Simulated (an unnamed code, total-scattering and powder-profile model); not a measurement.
# Cell from a noisy scan: Mg4SeS3

Simulated profile: kinematic lines, pseudo-Voigt shape with a Gaussian part from the instrument and a Lorentzian part 0.9λ/(D cos θ) + 4ε tan θ from the sample; no absorption or asymmetry.

Set-up: Cu Kα1+Kα2 X-rays, λ = 1.5406 Å (Kα1); 5° to 55° in steps of 0.013°; instrument width H² = U tan²θ + V tan θ + W with U = 0.0226, V = -0.00502, W = 0.00388 deg²; strongest peak 3000 counts, Poisson noise, background 1 % of it at low angle. The phase is pure Mg4SeS3. The structure is made up (other elements in a known structure type) and was relaxed with DFT (PBE) in that symmetry; it need not be stable. Peaks picked from the smoothed scan:

```tsv
2θ (°)	height	FWHM (°)
7.676	21.5	0.095
15.382	4.7	0.122
21.754	4.4	0.138
23.123	10.5	0.141
26.748	100.0	0.161
30.984	5.3	0.198
31.956	4.8	0.188
34.746	2.8	0.203
38.203	1.9	0.202
39.009	3.1	0.214
44.386	40.1	0.259
47.247	1.0	0.238
50.564	1.9	0.238
52.609	19.8	0.318
```

Picked widths are read at half the prominence, so those of peaks with close neighbours or at the end of the range are artefacts. Each line has a Kα2 partner, which isn't picked apart here.

**Task.** Index the well-separated peaks and refine the cell.

On tetragonal axes (1/d² = (h² + k²)/a² + l²/c²) the peaks free of neighbours at other d are 7.676° = 001, 15.382° = 002, 21.754° = 100, 26.748° = 102, 34.746° = 112, 38.203° = 104. Least squares on the picked positions gives a = 4.0815 Å, c = 11.5204 Å, r.m.s. 0.0081° in 2θ. The other picked peaks are weak, overlap or lie at the end of the range, and are left out of the fit. Where Kα1 and Kα2 aren't resolved the maximum lies above the Kα1 position, which biases the cell low.

The simulation used a = 4.0840 Å, c = 11.5209 Å in P-4m2, with crystallites of 200 nm and microstrain 0.001; 25 lines above 0.2 % of the strongest lie in the range and 14 maxima were picked. The fitted edges miss the true ones by up to 0.0025 Å.

In the true structure no condition holds for general hkl: the lattice is primitive. The space group sets no further condition on zones or rows. Absences alone leave P4, P-4, P4/m, P422, P4mm, P-42m, P-4m2 and P4/mmm; intensities must choose among them.

Cost of the run (unnamed code, cell relaxation, PBE, Mg4SeS3, 8 atoms, k-mesh 6×6×3, cutoff 420 eV): 24 s of wall time on 4 threads of Arm Neoverse V1, shared host.

[Logs are printed without paths, hosts, clocks, repeated set-up lines and the standing remarks that a program may print on its own settings, such as how far it seeks lower states.]

[A formula made up here can match a known compound.]
